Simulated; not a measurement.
# What MgGaSiH (built on the sites of a database entry of SrGaSiH) distorts into

Wanted: the energy along a soft mode of MgGaSiH (built on the sites of a database entry of SrGaSiH) and the structure at the end.

Program: an electronic-structure code. Level of theory: DFT PBEsol, scalar-relativistic, plane waves, PAW. Results are calculated unless marked as measured.

Most raw output is cut from this account.

The structure was built from a prototype and need not be the compound's stable phase.

### Step 1. Starting point

It takes space group P3m1 (No. 156, trigonal). Conventional cell: a = 3.909 Å, b = 3.909 Å, c = 4.673 Å, α = 90.00°, β = 90.00°, γ = 120.00°. Mg has 3 H at 2.29 Å and 3 Si at 2.87 Å nearest. Nearest to Ga lie 1 H at 1.69 Å and 3 Si at 2.40 Å. Nearest to Si lie 3 Ga at 2.40 Å and 3 Mg at 2.87 Å. H has 1 Ga at 1.69 Å nearest. Farther neighbours are not listed.

Structure file:

```cif
data_structure
_symmetry_space_group_name_H-M 'P3m1'
_symmetry_Int_Tables_number 156
_cell_length_a 3.9086
_cell_length_b 3.9086
_cell_length_c 4.6734
_cell_angle_alpha 90.000
_cell_angle_beta 90.000
_cell_angle_gamma 120.000
_cell_volume 61.83
loop_
_atom_site_label
_atom_site_type_symbol
_atom_site_symmetry_multiplicity
_atom_site_Wyckoff_symbol
_atom_site_fract_x
_atom_site_fract_y
_atom_site_fract_z
_atom_site_occupancy
Mg1 Mg 1 a 0.00000 0.00000 0.01316 1
Ga1 Ga 1 c 0.66667 0.33333 0.56530 1
Si1 Si 1 b 0.33333 0.66667 0.39094 1
H1 H 1 c 0.66667 0.33333 0.92749 1
```

### Step 2. The dispersion

The cell comes from relaxations at this level that are not shown. Stability and thermal properties need the whole zone. Linear response on a 3×3×2 q mesh gives force constants as far as a supercell of that size would.

File input.yaml:

```yaml
crystal:
  lattice:
    - [3.908604805, -3.1356e-06, 0.0]
    - [-1.954299687, 3.3849526223, 0.0]
    - [0.0, 0.0, 4.6734260743]
  atoms:
    - { symbol: Mg, position: [0.0, 0.0, 0.0131644992] }
    - { symbol: Ga, position: [0.6666666667, 0.3333333333, 0.5653040007] }
    - { symbol: Si, position: [0.3333333333, 0.6666666667, 0.3909413631] }
    - { symbol: H, position: [0.6666666667, 0.3333333333, 0.9274901371] }
kpoints:
  mp_grid: { grid: [12, 12, 8] }
hamiltonian:
  xc: pbesol
scf:
  occupations: { method: methfessel_paxton, width: 0.15 }
output:
  eigenvalues: true
phonons:
  method: dfpt
  qmesh: [3, 3, 2]
  temperatures: { t_max: 1000, t_step: 50 }
  qpath:
    path:
      - [[0.0, 0.0, 0.0], [0.5, 0.0, 0.0], [0.33333333, 0.33333333, 0.0], [0.0, 0.0, 0.0], [0.0, 0.0, 0.5], [0.5, 0.0, 0.5], [0.33333333, 0.33333333, 0.5], [0.0, 0.0, 0.5]]
      - [[0.5, 0.0, 0.5], [0.5, 0.0, 0.0]]
      - [[0.33333333, 0.33333333, 0.5], [0.33333333, 0.33333333, 0.0]]
    npoints: 10
```

The run is started by

```sh
dft run input.yaml --threads 4 --pin off --max-ram 7168MiB --backend cpu --events-out ev --progress --plain --runs-dir out
```

It took 21 min on 4 threads of Arm Neoverse V1, shared host; peak memory 2.9 GiB.

This step gave:

| Property | Result |
| --- | --- |
| volume per atom | 15.46 Å³ |
| gap on the k-mesh | 0 eV |
| sum-rule residual before enforcement | 1.88e-5 eV/Å² |
| lowest frequency on the path | -402.3 cm⁻¹ |
| point group | 3m |
| highest frequency on the path or at a solved wavevector | 1398 cm⁻¹ |
| highest optical mode at the zone centre (no LO-TO term) | 1341 cm⁻¹ |
| lowest optical zone-centre mode | 110.4 cm⁻¹ |
| lowest mode on the q mesh (acoustic modes at Γ apart) | -402.3 cm⁻¹ |

Frequencies (cm⁻¹) solved at each irreducible wavevector; negative means imaginary. Frequencies by wavevector, by row:

| q in reciprocal lattice units | star | mode 1 | mode 2 | mode 3 | mode 4 | mode 10 | mode 11 | mode 12 |
| --- | --- | --- | --- | --- | --- | --- | --- | --- |
| 0 0 0 | 1 | 0 | 0 | 0 | 110.4 | 446.3 | 446.3 | 1341 |
| 0 0 -0.5 | 1 | 61.6 | 61.6 | 103.2 | 103.2 | 482.1 | 482.1 | 1398 |
| 0 0.3333 0 | 6 | -24.6 | 74.5 | 84 | 93.6 | 416 | 526.8 | 1372 |
| 0 0.3333 -0.5 | 6 | -35.1 | 33.6 | 69.9 | 121.2 | 472.6 | 492.3 | 1336 |
| 0.3333 0.3333 0 | 2 | -402.3 | 47.3 | 74.8 | 89.8 | 383.4 | 541.8 | 1379 |
| 0.3333 0.3333 -0.5 | 2 | -49 | 44.9 | 107.8 | 111.5 | 440.7 | 498.6 | 1312 |

Interpolated from a 3×3×2 q mesh. The phonon branches at the labelled points (cm⁻¹):

| point | branch 1 | branch 2 | branch 3 | branch 4 | branch 9 | branch 10 | branch 11 | branch 12 |
| --- | --- | --- | --- | --- | --- | --- | --- | --- |
| Γ | 0 | 0 | 0 | 110 | 318 | 446 | 446 | 1341 |
| halfway | 32 | 66 | 82 | 104 | 342 | 442 | 520 | 1363 |
| M | -83 | 64 | 78 | 107 | 350 | 389 | 514 | 1379 |
| halfway | -272 | 58 | 74 | 109 | 335 | 384 | 541 | 1379 |
| K | -402 | 47 | 75 | 90 | 327 | 383 | 542 | 1379 |
| halfway | -44 | 72 | 84 | 106 | 340 | 408 | 544 | 1367 |
| Γ | 0 | 0 | 0 | 110 | 318 | 446 | 446 | 1341 |
| halfway | 42 | 42 | 74 | 108 | 320 | 464 | 464 | 1370 |
| A | 62 | 62 | 103 | 103 | 322 | 482 | 482 | 1398 |
| halfway | 40 | 46 | 71 | 114 | 341 | 477 | 491 | 1356 |
| L | -68 | -6 | 74 | 128 | 356 | 467 | 492 | 1317 |
| halfway | -61 | 62 | 72 | 117 | 358 | 453 | 497 | 1315 |
| H | -49 | 45 | 108 | 112 | 359 | 441 | 499 | 1312 |
| halfway | 11 | 60 | 83 | 96 | 346 | 472 | 493 | 1346 |
| A | 62 | 62 | 103 | 103 | 322 | 482 | 482 | 1398 |
| jump to L | -68 | -6 | 74 | 128 | 356 | 467 | 492 | 1317 |
| halfway | -30 | 46 | 71 | 108 | 352 | 428 | 491 | 1349 |
| M | -83 | 64 | 78 | 107 | 350 | 389 | 514 | 1379 |
| jump to H | -49 | 45 | 108 | 112 | 359 | 441 | 499 | 1312 |
| halfway | -140 | 44 | 60 | 130 | 330 | 390 | 520 | 1346 |
| K | -402 | 47 | 75 | 90 | 327 | 383 | 542 | 1379 |

Symmetry leaves 6 wavevectors to solve. The lowest mode among them, the acoustic zeros apart, lies at q = (0.333, 0.333, 0) and is imaginary, 402.3i cm⁻¹, so the energy falls along it.

### Step 3. The mode frozen in, largest atomic shift 0 Å

The mode followed lies at q = (0, 0.333, 0) with frequency 24.7i cm⁻¹, one of the unstable modes though not the softest. At small amplitude the distorted cell has space group no. 1 by a symmetry search on the positions. The undistorted cell that holds it gives the zero of energy on the same k mesh.

System of this step: MgGaSiH (built on the sites of a database entry of SrGaSiH). Symmetry: P3m1, No. 156, trigonal system. The conventional cell has a = 3.909 Å, b = 3.909 Å, c = 4.673 Å, α = 90.00°, β = 90.00°, γ = 120.00°. Mg has 3 H at 2.29 Å and 3 Si at 2.87 Å nearest. Ga has 1 H at 1.69 Å and 3 Si at 2.40 Å nearest. Nearest to Si lie 3 Ga at 2.40 Å and 3 Mg at 2.87 Å. Nearest to H lie 1 Ga at 1.69 Å. Farther neighbours are not listed.

File input.yaml:

```yaml
crystal:
  lattice:
    - [-3.908604805, 3.1356e-06, 0.0]
    - [0.0, 0.0, -4.6734260743]
    - [-1.9543105489, -10.1548515957, 0.0]
  atoms:
    - { symbol: Mg, position: [0.3333333333, 0.9868355008, 0.3333333333] }
    - { symbol: Mg, position: [0.0, 0.9868355008, 0.0] }
    - { symbol: Mg, position: [0.6666666667, 0.9868355008, 0.6666666667] }
    - { symbol: Ga, position: [0.2222222222, 0.4346959993, 0.5555555556] }
    - { symbol: Ga, position: [0.8888888889, 0.4346959993, 0.2222222222] }
    - { symbol: Ga, position: [0.5555555556, 0.4346959993, 0.8888888889] }
    - { symbol: Si, position: [0.7777777778, 0.6090586369, 0.4444444444] }
    - { symbol: Si, position: [0.4444444444, 0.6090586369, 0.1111111111] }
    - { symbol: Si, position: [0.1111111111, 0.6090586369, 0.7777777778] }
    - { symbol: H, position: [0.2222222222, 0.0725098629, 0.5555555556] }
    - { symbol: H, position: [0.8888888889, 0.0725098629, 0.2222222222] }
    - { symbol: H, position: [0.5555555556, 0.0725098629, 0.8888888889] }
kpoints:
  mp_grid: { grid: [8, 8, 8] }
hamiltonian:
  xc: pbesol
scf:
  occupations: { method: methfessel_paxton, width: 0.15 }
output:
  forces: true
  stress: true
  eigenvalues: true
```

Wall time 45 s (4 threads); peak memory 1.2 GiB.

Numbers from this step:

```yaml
pressure: -0.02797 GPa
energy_from_the_undistorted_cell: 0 meV/atom
```

The run ends at a pressure of -0.03 GPa, with forces up to 0.020 eV/Å.

### Step 4. The mode frozen in, largest atomic shift 0.04 Å

The atoms are moved along the unstable eigenvector, the largest shift by 0.04 Å, with the cell fixed.

File input.yaml:

```yaml
crystal:
  lattice:
    - [-3.908604805, 3.1356e-06, 0.0]
    - [0.0, 0.0, -4.6734260743]
    - [-1.9543105489, -10.1548515957, 0.0]
  atoms:
    - { symbol: Mg, position: [0.3352190594, 0.9868355008, 0.3333333333] }
    - { symbol: Mg, position: [-0.0014081142, 0.9868355008, 0.0] }
    - { symbol: Mg, position: [0.6661891232, 0.9868355008, 0.6666666667] }
    - { symbol: Ga, position: [0.2223040645, 0.4346959993, 0.5555555556] }
    - { symbol: Ga, position: [0.8938404074, 0.4346959993, 0.2222222222] }
    - { symbol: Ga, position: [0.5505221977, 0.4346959993, 0.8888888889] }
    - { symbol: Si, position: [0.7777582809, 0.6090586369, 0.4444444444] }
    - { symbol: Si, position: [0.4495683489, 0.6090586369, 0.1111111111] }
    - { symbol: Si, position: [0.1060067029, 0.6090586369, 0.7777777778] }
    - { symbol: H, position: [0.222751326, 0.0725098629, 0.5555555556] }
    - { symbol: H, position: [0.8985936351, 0.0725098629, 0.2222222222] }
    - { symbol: H, position: [0.5453217248, 0.0725098629, 0.8888888889] }
kpoints:
  mp_grid: { grid: [8, 8, 8] }
hamiltonian:
  xc: pbesol
scf:
  occupations: { method: methfessel_paxton, width: 0.15 }
output:
  forces: true
  stress: true
  eigenvalues: true
```

It took 79 s on 4 threads; peak memory 1.8 GiB; 5.2 min of CPU time.

Numbers from this step:

```yaml
pressure: -0.02565 GPa
energy_from_the_undistorted_cell: 0.002 meV/atom
```

The energy, extrapolated to zero smearing, is 0.00 meV/atom against the undistorted cell.

The run ends at a pressure of -0.03 GPa, with forces up to 0.021 eV/Å.

### Step 5. Energy along the mode, all amplitudes (two of the runs are shown above)

An imaginary frequency means negative curvature, so the energy should fall and then rise again as anharmonic terms take over.

Numbers from this step:

* depth at the lowest point sampled: 0 meV/atom
* largest atomic shift at that point: 0 Å

The energy from the parent by largest atomic shift:

| largest atomic shift (Å) | energy from the parent (meV/atom) |
| --- | --- |
| 0.000 | 0 |
| 0.040 | 0.002 |
| 0.080 | 0.009 |
| 0.140 | 0.036 |
| 0.220 | 0.149 |
| 0.320 | 0.651 |
| 0.450 | 2.73 |
| 0.600 | 8.92 |

Displacement at unit largest shift by atom:

| atom | x (Å) | y (Å) | z (Å) | size |
| --- | --- | --- | --- | --- |
| Mg1 | -0.18 | 0.00 | 0.00 | 0.18 |
| Mg2 | 0.14 | 0.00 | 0.00 | 0.14 |
| Mg3 | 0.05 | 0.00 | 0.00 | 0.05 |
| Ga4 | -0.01 | 0.00 | 0.00 | 0.01 |
| Ga5 | -0.48 | 0.00 | 0.00 | 0.48 |
| Ga6 | 0.49 | 0.00 | 0.00 | 0.49 |
| Si7 | 0.00 | 0.00 | 0.00 | 0.00 |
| Si8 | -0.50 | 0.00 | 0.00 | 0.50 |
| Si9 | 0.50 | 0.00 | 0.00 | 0.50 |
| H10 | -0.05 | 0.00 | 0.00 | 0.05 |
| H11 | -0.95 | 0.00 | 0.00 | 0.95 |
| H12 | 1.00 | 0.00 | 0.00 | 1.00 |

### Step 6. The phases reached

The phases reached along the modes that were followed are set side by side.

Energies are those of the first relaxation, on the mesh of the frozen mode; space group, volume and gap are those of the last relaxation. Phases, by row:

| mode frozen in | space group | energy from parent (meV/atom) | volume (Å³/atom) | gap on mesh (eV) | lowest zone-centre optical mode (cm⁻¹) | largest shift (Å) |
| --- | --- | --- | --- | --- | --- | --- |
| parent | P3m1 | 0 | 15.46 | 0 | – | – |
| q = (0.333, 0.333, 0), 402i cm⁻¹ | P31m | -4.02 | 15.39 | 0 | – | 0.266 |

### Step 7. Outcome

| Property | Result |
| --- | --- |
| unstable mode of the parent | q = (0, 0.333, 0), 25i cm⁻¹ |
| depth at the lowest point sampled | 0 meV/atom |
| largest atomic shift at that point | 0 Å |

In words: Freezing this pattern in gains under 0.02 meV/atom on the steps tried, so a well, if there is one, is too shallow to show. With no gap, or one that is small against the smearing, the frequencies hang on the k mesh and the smearing, most of all near Kohn anomalies. A phonon run warned that its eigensolver left some bands unconverged in a pass. The starting cell was built on a prototype and not taken from a measurement, so the phase need not exist. These are harmonic frequencies at zero temperature: anharmonic shifts, linewidths and thermal expansion are left out.

[Logs are printed without paths, hosts, clocks, repeated set-up lines and the standing remarks that a program may print on its own settings, such as how far it seeks lower states.]

[Hosts, paths, dates, database ids (printed as entryN), source tags and the programs' standing remarks are cut or masked in the printed files.]
